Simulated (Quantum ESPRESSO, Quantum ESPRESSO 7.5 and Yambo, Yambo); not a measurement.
**LiBr (honeycomb monolayer): G0W0 with and without spin-orbit coupling**

Aim: spinor G0W0 for LiBr (honeycomb monolayer) beside the scalar-relativistic result.

Main program and level: Quantum ESPRESSO 7.5 and Yambo 5.3.0; PBE and many-body steps on it, plane waves.

Most raw output is cut from this account.

### 1. The structure

The cell holds 2 atoms: 1 Li and 1 Br. Its edges and angles: a = 4.238 Å, b = 4.238 Å, c = 14.000 Å, α = 90.0°, β = 90.0°, γ = 120.0°. Vacuum lies along c.

The structure was relaxed with PBE. The runs that relaxed it are not among those shown.

### 2. Empty states on the mesh, 6×6×1 mesh, 182 bands

This step: Quantum ESPRESSO 7.5; DFT, PBE, plane waves, norm-conserving pseudopotentials.

The sums over transitions need many empty states on a uniform mesh; this step solves for them.

Contents of pw.in:

```
&control
  calculation = 'nscf'
  prefix = 'x'
  outdir = 'o'
  pseudo_dir = 'pseudo'
/
&system
  ibrav = 0
  nat = 2
  ntyp = 2
  ecutwfc = 76.0
  nbnd = 182
  force_symmorphic = .true.
/
&electrons
  conv_thr = 1e-9
  electron_maxstep = 80
  diago_full_acc = .true.
  diago_thr_init = 5e-6
/
ATOMIC_SPECIES
  Li 6.94 Li.upf
  Br 79.904 Br.upf
CELL_PARAMETERS angstrom
  4.2378004608 -0.0000000002 0.0000000000
  -2.1189002302 3.6700428553 0.0000000000
  0.0000000000 0.0000000000 14.0000000000
ATOMIC_POSITIONS crystal
  Li 0.3333333333 0.6666666667 0.4998186375
  Br 0.6666666667 0.3333333333 0.5001813625
K_POINTS automatic
  6 6 1 0 0 0
```

On the command line:

```
> OMP_NUM_THREADS=1 mpirun -n 4 pw.x -nk 4 -in pw.in > pw.out
```

Run time: 64 s. Hardware: 4 MPI ranks of Arm Neoverse V1, shared host; peak memory 1.3 GiB.

This step gave:

```
gap                                                           : 5.271 eV
k of the valence top                                          : 0.3333, 0.3333, 0
k of the conduction bottom                                    : 0, 0, 0
least direct gap                                              : 5.456 eV
k points computed                                             : 7
lowest point of the top converged band, above the valence top : 52.4105 eV
```

On this mesh the gap is 5.271 eV.

The density comes from a self-consistent run that is not shown.

### 3. Conversion and set-up

This step: Yambo 5.3.0; conversion and set-up on PBE, plane waves, norm-conserving pseudopotentials.

The states are converted to the many-body program's format and the q mesh is built.

On the command line:

```
> (cd o/x.save; p2y > p2y.log; mv SAVE ../..); yambo > setup.log
```

### 4. Scalar-relativistic

Now the one-shot GW correction: screening in the RPA, then the self-energy of the levels asked for.

This step: G0W0 on PBE, plane waves, norm-conserving pseudopotentials.

Contents of gw1.in:

```
HF_and_locXC
gw0
dyson
ppa
em1d
rim_cut
rim_w
RandQpts= 3000000
RandGvec= 100 RL
CUTGeo= "slab z"
RandGvecW= 9 RL
EXXRLvcs= 76 Ry
VXCRLvcs= 304 Ry
Chimod= "HARTREE"
% BndsRnXp
 1 | 182 |
%
NGsBlkXp= 10.5 Ry
% LongDrXp
 1 | 1 | 0 |
%
% GbndRnge
 1 | 182 |
%
DysSolver= "n"
ExtendOut
PPAPntXp= 27.21138 eV
% QPkrange
 7 | 7 | 9 | 12 |
 1 | 1 | 9 | 12 |
%
```

On the command line:

```
> OMP_NUM_THREADS=1 mpirun -n 4 yambo -F gw1.in -J gw1 -C gw1 > gw1.log
```

Numbers from this step:

```yaml
g0w0_gap_on_the_points_computed: 9.771 eV
starting_gap_on_the_mesh: 5.271 eV
k_of_the_valence_top: 0.3333, 0.3333, 0
k_of_the_conduction_bottom: 0, 0, 0
least_direct_g0w0_gap_on_the_computed_points: 9.849 eV
z_at_the_valence_top: 0.8512
z_at_the_conduction_bottom: 0.9175
```

The gap on the mesh goes from 5.27 eV to 9.77 eV, a correction of +4.50 eV.

### 5. Empty states on the mesh, 6×6×1 mesh, 364 bands

This step: Quantum ESPRESSO 7.5; DFT, PBE with spin-orbit coupling, plane waves, norm-conserving pseudopotentials.

pw.in: that of step 2 with these lines changed.

```diff
@@ -11,4 +11,6 @@
   ecutwfc = 76.0
-  nbnd = 182
+  nbnd = 364
   force_symmorphic = .true.
+  noncolin = .true.
+  lspinorb = .true.
 /
```

On the command line:

```
> OMP_NUM_THREADS=1 mpirun -n 4 pw.x -nk 4 -in pw.in > pw.out
```

Wall time 6.5 min (4 MPI ranks); peak memory 4.2 GiB; 26 min of CPU time.

Numbers from this step:

| Quantity | Value |
| --- | --- |
| gap | 5.237 eV |
| k of the valence top | 0.3333, 0.3333, 0 |
| k of the conduction bottom | 0, 0, 0 |
| least direct gap | 5.295 eV |
| k points computed | 7 |
| lowest point of the top converged band, above the valence top | 52.3772 eV |

On this mesh the gap is 5.237 eV.

The density comes from a self-consistent run that is not shown, made with spin-orbit coupling and fully relativistic files.

### 6. Conversion and set-up

This step: Yambo 5.3.0; conversion and set-up on PBE with spin-orbit coupling, plane waves, norm-conserving pseudopotentials.

On the command line:

```
> (cd o/x.save; p2y > p2y.log; mv SAVE ../..); yambo > setup.log
```

### 7. With spin-orbit coupling

This step: G0W0 on PBE with spin-orbit coupling, plane waves, norm-conserving pseudopotentials.

Contents of gw3.in:

```
HF_and_locXC
gw0
dyson
ppa
em1d
rim_cut
rim_w
RandQpts= 3000000
RandGvec= 100 RL
CUTGeo= "slab z"
RandGvecW= 9 RL
EXXRLvcs= 76 Ry
VXCRLvcs= 304 Ry
Chimod= "HARTREE"
% BndsRnXp
 1 | 364 |
%
NGsBlkXp= 10.5 Ry
% LongDrXp
 1 | 1 | 0 |
%
% GbndRnge
 1 | 364 |
%
DysSolver= "n"
ExtendOut
PPAPntXp= 27.21138 eV
% QPkrange
 7 | 7 | 17 | 24 |
 1 | 1 | 17 | 24 |
%
```

On the command line:

```
> OMP_NUM_THREADS=1 mpirun -n 4 yambo -F gw3.in -J gw3 -C gw3 > gw3.log
```

Numbers from this step:

- G0W0 gap on the points computed: 9.664 eV
- starting gap on the mesh: 5.237 eV
- k of the valence top: 0, 0, 0
- k of the conduction bottom: 0, 0, 0
- least direct G0W0 gap on the computed points: 9.664 eV
- Z at the valence top: 0.8516
- Z at the conduction bottom: 0.9174

Against G0W0 in Yambo (6×6×1 mesh, 182 bands, screening to 142.9 eV, Godby-Needs plasmon pole), the gap moves by −0.107 eV.

### 8. The runs together

```tsv
run	mesh	bands	screening cutoff (eV)	DFT gap (eV)	gap on the mesh (eV)	direct (eV)
scalar-relativistic	6×6×1	182	142.9	5.271	9.771	9.849
with spin-orbit coupling	6×6×1	364	142.9	5.237	9.664	9.664
```

### 9. Results

| Quantity | Value |
| --- | --- |
| scalar-relativistic | 9.771 eV |
| with spin-orbit coupling | 9.664 eV |
| known limits | not at the basis limit; no spin-orbit coupling in some runs |

What this shows: With spin-orbit coupling: −0.107 eV against scalar-relativistic, −0.033 eV of it in the start. Bands and cutoff are finite, so the gap is not at the basis limit. The miss can reach some tenths of an eV and take either sign; the mesh is an error of its own. In the G0W0 runs levels were corrected at 2 k points alone, so a gap called «on the mesh» is the least over those, and an edge elsewhere would be missed.

[Paths, hosts, dates, memory and timing lines, banners, echoed tables and standing remarks are left out of the program output.]

[Logs are printed without paths, hosts, clocks, repeated set-up lines and the standing remarks that a program may print on its own settings, such as how far it seeks lower states.]

[Runs of the session that timed out or met a known fault of the program may be left out.]

[Hosts, paths, dates, database ids (printed as entryN), source tags and the programs' standing remarks are cut or masked in the printed files.]
